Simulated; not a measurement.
# Thickness series of a Hf/GaN/TaC junction, part 3 of 7

Aim: the conductance of Hf/GaN/TaC junctions as the barrier thickens. The lower electrode is Hf hcp(0001), the upper one TaC rock salt(111); the barrier is GaN zinc blende(111) (whole bilayers). In the first transport cell, after relaxation, the nearest pair of electrode and barrier is Hf–N at 2.49 Å, at a slant, at the lower face and C–Ga at 2.46 Å, at a slant, at the upper one. All share a net of side 3.2 Å, which strains the lower electrode by +0.0 %, the upper one by +1.0 % and the barrier by -0.5 %, against typed lattice constants near PBE's. The first steps treat the bulk electrodes alone.

PBE DFT, plane waves, PAW files (the session's first sound run).

So far. Step 4 (Relaxing the interfaces): The largest force component on a free atom ends at 0.0078 eV/Å. At one or more of this run's solves the program warned of density in the dipole ramp over its bound, where dipole, forces and levels can be off.

## (5) Transmission over a wide range of energy

This step: PBE DFT, plane waves, PAW files; ballistic transmission by layer matching between semi-infinite leads.

System of this step: Hf/GaN/TaC. The cell holds 32 atoms: 11 Hf, 3 N, 3 Ga, 8 C and 7 Ta. Its edges and angles: a = 3.200 Å, b = 3.200 Å, c = 66.618 Å, α = 90.0°, β = 90.0°, γ = 120.0°. Regions: left electrode, 11 atoms (11 Hf); barrier, 6 atoms (3 N and 3 Ga); right electrode, 15 atoms (8 C and 7 Ta). Vacuum lies along c.

The relaxed core is set between ideal electrode layers (this cell holds 6 atomic planes between the electrodes; where that differs from the relaxed slab, whole periods were copied in or cut out without a new relaxation), which the solver continues as semi-infinite leads. A wide energy window on a coarse mesh (12×12) shows where the Fermi level lies against the barrier's bands; the projected density of states shows how far the metals' states reach in.

The input, input.yaml:

```yaml
crystal:
  lattice:
    - [3.2, 0.0, 0.0]
    - [-1.6, 2.7712812921, 0.0]
    - [0.0, 0.0, 66.6181932423]
  atoms:
    - { symbol: Hf, position: [0.0, 0.0, 0.1050764012] }
    - { symbol: Hf, position: [0.33333333, 0.66666667, 0.14319346] }
    - { symbol: Hf, position: [0.0, 0.0, 0.1813105188] }
    - { symbol: Hf, position: [0.33333333, 0.66666667, 0.2194275776] }
    - { symbol: Hf, position: [0.0, 0.0, 0.2575446364] }
    - { symbol: Hf, position: [0.33333333, 0.66666667, 0.2956616952] }
    - { symbol: Hf, position: [0.0, 0.0, 0.333778754] }
    - { symbol: Hf, position: [0.33333333, 0.66666667, 0.3718958128] }
    - { symbol: Hf, position: [0.0, 0.0, 0.4100128716] }
    - { symbol: Hf, position: [0.33333333, 0.66666667, 0.4481299304] }
    - { symbol: Hf, position: [0.0, 0.0, 0.4854374555] }
    - { symbol: "N", position: [0.33333333, 0.66666667, 0.5104611648] }
    - { symbol: Ga, position: [0.66666667, 0.33333333, 0.5232741815] }
    - { symbol: "N", position: [0.66666667, 0.33333333, 0.5517022172] }
    - { symbol: Ga, position: [0.0, 0.0, 0.5630458265] }
    - { symbol: "N", position: [0.0, 0.0, 0.5914798418] }
    - { symbol: Ga, position: [0.33333333, 0.66666667, 0.6037529772] }
    - { symbol: C, position: [0.66666667, 0.33333333, 0.6280295356] }
    - { symbol: Ta, position: [0.0, 0.0, 0.6447606246] }
    - { symbol: C, position: [0.33333333, 0.66666667, 0.6640039303] }
    - { symbol: Ta, position: [0.66666667, 0.33333333, 0.683247236] }
    - { symbol: C, position: [0.0, 0.0, 0.7024905417] }
    - { symbol: Ta, position: [0.33333333, 0.66666667, 0.7217338474] }
    - { symbol: C, position: [0.66666667, 0.33333333, 0.7409771531] }
    - { symbol: Ta, position: [0.0, 0.0, 0.7602204588] }
    - { symbol: C, position: [0.33333333, 0.66666667, 0.7794637645] }
    - { symbol: Ta, position: [0.66666667, 0.33333333, 0.7987070703] }
    - { symbol: C, position: [0.0, 0.0, 0.817950376] }
    - { symbol: Ta, position: [0.33333333, 0.66666667, 0.8371936817] }
    - { symbol: C, position: [0.66666667, 0.33333333, 0.8564369874] }
    - { symbol: Ta, position: [0.0, 0.0, 0.8756802931] }
    - { symbol: C, position: [0.33333333, 0.66666667, 0.8949235988] }
kpoints:
  mp_grid: { grid: [12, 12, 1] }
scf:
  occupations: { method: fermi_dirac, width: 0.1 }
  max_iter: 150
hamiltonian:
  xc: pbe
output:
  transmission:
    kmesh: [12, 12]
    e_range: [-2.5, 2.5]
    de: 0.1
    leads: [[4, 6], [24, 26]]
  dos: { projected: true, e_range: [-6, 5], de: 0.05 }
  write_potential: true
  write_density: true
  volumetric_format: npy
  elf: true
```

The run is started by

```
$ dft run input.yaml --threads 4 --pin off --max-ram 12288MiB --backend cpu --events-out ev --progress --plain --runs-dir out
```

Numbers of over 12 decimals in the logs are rounded to 6 here.

Output:

```text
[...]
Crystal: 32 atoms, lattice volume = 590.777 Å³
Basis set: ecut = 420 eV, 11707 PW (Γ)
Bands: 278, of which v1, the nominal top of the filled ones, is band 232 counted from 1 (231 counted from 0)
Symmetry: 6 space group operations
[...]
k-points: 19 of 144 (time reversal used)
[...]
SCF iter   1: F=—  HF=-256975.608060 eV  |F-HF|=—  |Δ(HF+E_count)|=         —  Δρ=1.82e-2  dr2=3.70e2  ethr=1.77e-3  ⟨swp⟩=7.0  Hψ=21389  notcnv=0  defer=50
[...]
SCF iter  11: F=-256973.961124 eV  HF=-256973.961124 eV  |F-HF|=2.41e-8  |Δ(HF+E_count)|=   3.04e-7  Δρ=1.95e-6  dr2=3.42e-8  ethr=2.16e-11  ⟨swp⟩=15.9  Hψ=25679  notcnv=0
SCF 1 converged in 11 iterations: F = -256973.961124 eV  dr2 = 3.42e-8
[...]
transmission: 122 of 1197 steps passed
transmission: 242 of 1197 steps passed
[...]
transmission: 1197 of 1197 steps passed
WARN: The output density's exchange-correlation potential varies sharply where the density is thin. Do not read a vacuum level from v_tot or v_xc, or from such a field of the output density. On a cell that repeats whose density bears no net charge and no dipole along the vacuum's axis use v_es (v_loc + v_h of the components); under efield.dipole_correction with no amplitude use v_es + v_field, which holds any externa [...]
SCF converged after 11 iterations
Free energy (F): -256973.961124 eV
[...]
Internal energy: -256973.397941 eV  (E = F + TS)
E sigma→0 (E₀):  -256973.679532 eV
Entropy (-TS):   -0.563183 eV (-17.599 meV/atom)
Fermi energy:    13.895274 eV
[...]
--- Band table (eV; the first three rows and the last of 19) ---
  k-point 0: bands = [... 228 lower, 14.1450, 14.1450, 14.2153, 14.2717, 14.3687, 14.4431, 14.5254, 14.6217, ... 42 higher]
  k-point 1: bands = [... 228 lower, 14.2272, 14.2406, 14.3104, 14.4658, 14.5016, 14.5377, 14.5698, 14.5917, ... 42 higher]
  k-point 2: bands = [... 228 lower, 13.9163, 13.9592, 13.9825, 14.0858, 14.1979, 14.2264, 14.3122, 14.3630, ... 42 higher]
  k-point 18: bands = [... 228 lower, 13.2673, 13.7210, 13.7513, 13.7799, 13.8888, 13.8891, 14.0456, 14.0638, ... 42 higher]
--- Transmission ---
  basis      : 85 plane waves across, 63 finite elements along
  points     : 19, standing for a mesh of 12 x 12
  energies   : 51 from -2.500000 to 2.500000 eV about the Fermi level, 0.100000 eV apart; the leads are filled to 0.000000 eV, and channels, transmission and decay are at 0.000000 eV
  crystal 0  : Hf2, at the sites [4, 6], period 5.0786 Å, over 25.39 Å; its Hamiltonian steps by up to 87.4 meV: too much for a lead, lay more layers or, if its atoms are ordered, name the step of that order
    offset         : up to 0.0000 Å between an atom of the period and one for which it stands
    channels       : 7.083333e-1 a spin
    conductance    : none, the energies end too early or step too widely for 300 K: set another output.transmission.e_range or a lower de, or, where they end at an eighth of basis.ecutwfc, a higher one
    slowest decay  : 0.1011 /Å at (0.1667, 0.0833)
  crystal 1  : Ta1C1, at the sites [24, 26], period 2.5639 Å, over 17.95 Å; its Hamiltonian steps by up to 24.3 meV
[...]
channels       : 1.208333e0 a spin
[...]
slowest decay  : 0.2528 /Å at (0.3333, 0.3333)
  junction   : crystal 0 to crystal 1, 19.12 to 50.53 Å
    transmission   : 6.529274e-3 a spin
[...]
```

Elapsed: 5.4 min, on 4 threads of Arm Neoverse V1, shared host; peak memory 5.5 GiB; 21 min of CPU time.

The column dr2 measures how far the density is from self-consistency, as an energy; F and HF (Harris–Foulkes) agree once it is small.

This run has no spin polarisation although its electron count is odd.

Numbers from this step:

- free energy: -256973.9611 eV
- Fermi energy: 13.90 eV
- level to which the leads are filled: 0 eV from the Fermi level
- transmission at the Fermi level (a spin, zone mean): 0.006529
- channels of the lower lead: 0.7083
- channels of the upper lead: 1.208
- potential step in the lower lead: 87.4 meV
- potential step in the upper lead: 24.3 meV

One spin. Table of transmission, zone mean by energy, zero at the Fermi level:

```tsv
energy (eV)	transmission, zone mean
-2.50	0.0125
-2.40	0.0104
-2.20	0
-2.10	0
-2.00	0
-1.80	0.00522
-1.70	0.00462
-1.60	0.00534
-1.40	0.00666
-1.30	0.0190
-1.10	0.0276
-1.00	0.0193
-0.90	0.0371
-0.80	0.0373
-0.70	0.00853
-0.60	0.00552
-0.50	2.6e-4
-0.30	8.5e-4
-0.20	0.00152
-0.10	0.00215
0.00	0.00653
0.10	0.00630
0.20	0.00758
0.30	0.00856
0.50	0.00783
0.60	0.0281
0.70	0.0510
0.80	0.0655
0.90	0.0364
1.00	0.0373
1.10	0.0270
1.30	0.0341
1.40	0.0232
1.60	0.0184
1.70	0.0333
1.80	0.0644
2.00	0.0189
2.10	0.0456
2.20	0.0267
2.40	0.0905
2.50	0.0697
```

One spin. Open channels, zone mean against energy, zero at the Fermi level:

```tsv
energy (eV)	lower lead	upper lead
-2.50	0.708	0.625
-2.30	0.583	0.375
-2.20	0.479	0.375
-2.00	0.535	0.292
-1.80	0.451	0.438
-1.60	0.576	0.583
-1.50	0.785	0.583
-1.30	1.02	0.861
-1.10	1.44	0.986
-0.90	1.60	0.965
-0.80	1.40	0.965
-0.60	0.875	1.13
-0.40	0.417	1.24
-0.30	0.458	1.25
-0.10	0.528	1.25
0.00	0.708	1.21
0.10	0.75	1.38
0.30	1.12	1.46
0.40	1.10	1.33
0.60	1.47	1.58
0.80	1.17	1.68
0.90	1.38	1.68
1.10	1.20	1.89
1.30	0.896	1.97
1.50	1.14	1.64
1.60	1.18	1.85
1.80	1.20	1.89
2.00	0.979	2.35
2.20	1.03	2.35
2.30	0.993	2.51
2.50	1.03	2.37
```

Transmission over k1 and k2. At 0.0000 eV from the Fermi level.

Values, 12 rows by 12 columns:
```
0.000 0.000 0.000 0.000 0.000 0.000 0.000 0.000 0.014 0.002 0.002 0.014
0.005 0.000 0.000 0.000 0.000 0.000 0.000 0.000 0.005 0.002 0.000 0.002
0.001 0.000 0.000 0.000 0.000 0.000 0.000 0.000 0.000 0.001 0.002 0.002
0.005 0.000 0.000 0.000 0.001 0.000 0.001 0.000 0.000 0.000 0.005 0.014
0.000 0.000 0.000 0.000 0.000 0.075 0.075 0.000 0.000 0.000 0.000 0.000
0.000 0.000 0.000 0.000 0.001 0.075 0.301 0.075 0.001 0.000 0.000 0.000
0.000 0.000 0.000 0.000 0.000 0.000 0.075 0.075 0.000 0.000 0.000 0.000
0.005 0.014 0.005 0.000 0.000 0.000 0.001 0.000 0.001 0.000 0.000 0.000
0.001 0.002 0.002 0.001 0.000 0.000 0.000 0.000 0.000 0.000 0.000 0.000
0.005 0.002 0.000 0.002 0.005 0.000 0.000 0.000 0.000 0.000 0.000 0.000
0.000 0.014 0.002 0.002 0.014 0.000 0.000 0.000 0.000 0.000 0.000 0.000
0.000 0.000 0.005 0.001 0.005 0.000 0.000 0.000 0.005 0.001 0.005 0.000
```
Columns: k1 (b1) from -0.5 to 0.417; rows upwards: k2 (b2) from -0.5 to 0.417.

Open channels of the lower lead over k1 and k2. At 0.0000 eV from the Fermi level.

Ten even steps from '0' (0.00) to '9' (2.00):
```
000000009999
900000009999
900000000999
900055500099
000059950000
000059995000
000005995000
999000555000
999900000000
999990000000
099990000000
009990009990
```
Columns: k1 (b1) from -0.5 to 0.417; rows upwards: k2 (b2) from -0.5 to 0.417.

Open channels of the upper lead over k1 and k2. At 0.0000 eV from the Fermi level.

Values, 12 rows by 12 columns:
```
1.00 1.00 1.00 2.00 2.00 1.00 1.00 1.00 1.00 1.00 1.00 1.00
1.00 1.00 1.00 1.00 1.00 1.00 1.00 1.00 1.00 1.00 0.00 1.00
2.00 2.00 1.00 1.00 1.00 1.00 1.00 1.00 2.00 2.00 1.00 1.00
1.00 2.00 1.00 1.00 2.00 1.00 2.00 1.00 1.00 2.00 1.00 1.00
1.00 1.00 1.00 1.00 1.00 2.00 2.00 1.00 1.00 1.00 1.00 1.00
1.00 1.00 1.00 1.00 2.00 2.00 3.00 2.00 2.00 1.00 1.00 1.00
1.00 1.00 1.00 1.00 1.00 1.00 2.00 2.00 1.00 1.00 1.00 1.00
1.00 1.00 1.00 2.00 1.00 1.00 2.00 1.00 2.00 1.00 1.00 2.00
2.00 1.00 1.00 2.00 2.00 1.00 1.00 1.00 1.00 1.00 1.00 2.00
1.00 1.00 0.00 1.00 1.00 1.00 1.00 1.00 1.00 1.00 1.00 1.00
1.00 1.00 1.00 1.00 1.00 1.00 1.00 1.00 2.00 2.00 1.00 1.00
1.00 1.00 1.00 2.00 1.00 1.00 1.00 1.00 1.00 2.00 1.00 1.00
```
Columns: k1 (b1) from -0.5 to 0.417; rows upwards: k2 (b2) from -0.5 to 0.417.

Projected DOS an atom over height of the atomic layer and energy from the Fermi level. Layers: Hf Hf Hf Hf Hf Hf Hf Hf Hf Hf Hf N Ga N Ga N Ga C Ta C Ta C Ta C Ta C Ta C Ta C Ta C; projections on atoms miss part of the total, and the computed bands can run out at the top of the range; a column is the mean of 2 neighbouring layers, the last of those left over.

Ten even steps from '0' (0.02 states/eV) to '9' (1.74 states/eV), each cell a mean:
```
0000000000000001
0111120002211126
3122231116445432
4222232124445553
5333321114444443
5333321003433332
6766631003223322
7888720002222222
8889830001222222
8777730000111112
6333310000111115
7888730011111115
7666520232111114
3444630342100002
4544411311000002
4444412211011103
3434312211111111
2222223323222242
1111133226555572
1111153226999961
0000032112233331
0000022112211220
```
Columns: height of the atomic layer (Å) from 8.27 to 59.0 (not evenly spaced); rows upwards: energy from the Fermi level (eV) from -6 to 5.

Electrostatic potential energy in the ca plane at fractional y = 0.000, with atoms of Hf and Ga and N and Ta and C within 0.2 Å of it. With pseudopotentials it is smooth inside the atoms' cores, unlike the true potential.

Ten even steps from '0' (-28 eV) to '9' (16 eV), each cell a mean:
```
99961000379999998610004799999998544457201799
99985213689988999742137899989999754579867999
78998777899876789987778998878999988899999889
68999999999755689999999988768999999999998778
78999888999765789998889988778999999999998778
89987546899887899865468999888999876789999999
99973001589999999620015899999998644468524899
99961010379999998500103799999997444456000699
```
Columns run along c (16.0 Å, from fractional 0.38 to 0.62 of the cell; values clipped at the 3rd and 97th percentile), rows up along a (3.2 Å). Atoms in or near the plane, at fractional coordinates: Hf at (0.41, 0.00), Hf at (0.49, 0.00), Ga at (0.56, 0.00), N at (0.59, 0.00).

ELF in the ca plane at fractional y = 0.000, with atoms of Hf and Ga and N and Ta and C within 0.2 Å of it. It is the smooth field of the valence electrons, not physical close to the nuclei.

Ten even steps from '0' (0.04) to '9' (0.81), each cell a mean:
```
00000121001497598200128658412225884697312127
21101222112379995112324775234212589973113423
42112465321135542125763212475211146521114763
52213578630001111126897424786223113212324886
42112577521012221126886313686222124312224775
32111343221257873114642342255211368742114542
11000121001489997201216887323224798885212215
00000121000595278200038327501126961398311128
```
Columns run along c (16.0 Å, from fractional 0.52 to 0.76 of the cell), rows up along a (3.2 Å). Atoms in or near the plane, at fractional coordinates: Ga at (0.56, 0.00), N at (0.59, 0.00), Ta at (0.64, 0.00), C at (0.70, 0.00).

Valence density in the ca plane at fractional y = 0.000, with atoms of Hf and Ga and N and Ta and C within 0.2 Å of it. It is the smooth field of the valence electrons, not physical close to the nuclei.

Ten steps, logarithmic in the rise over the least value, from '0' (0 e/Å³) to '9' (30 e/Å³), each cell a mean:
```
52000000001488423454200002555521000123332100
31000000001233112332100011344311101112222110
11111100001111000111100111111111111111111111
01122110011110000001111111111112222211111222
01111110011110000011111111111111112211111221
11111000001111101121100011232211111111221111
41000000001355322443100002455421000123332100
62000000001599524554200003555531000123432100
```
Columns run along c (16.0 Å, from fractional 0.50 to 0.74 of the cell), rows up along a (3.2 Å). Atoms in or near the plane, at fractional coordinates: Ga at (0.56, 0.00), N at (0.59, 0.00), Ta at (0.64, 0.00), C at (0.70, 0.00).

At the Fermi level the transmission is 0.0065, as a zone mean for one spin on this coarse mesh. At the Fermi level the layers of this cell's barrier hold from 0.0074 to 0.040 states an eV and atom. In the worse lead the potential repeats within 87 meV, which the program flags as too much for a lead, so G carries that doubt.

[end of part 3 of 7]

[Logs are printed without paths, hosts, clocks, repeated set-up lines and the standing remarks that a program may print on its own settings, such as how far it seeks lower states.]

[Hosts, paths, dates, database ids (printed as entryN), source tags and the programs' standing remarks are cut or masked in the printed files.]
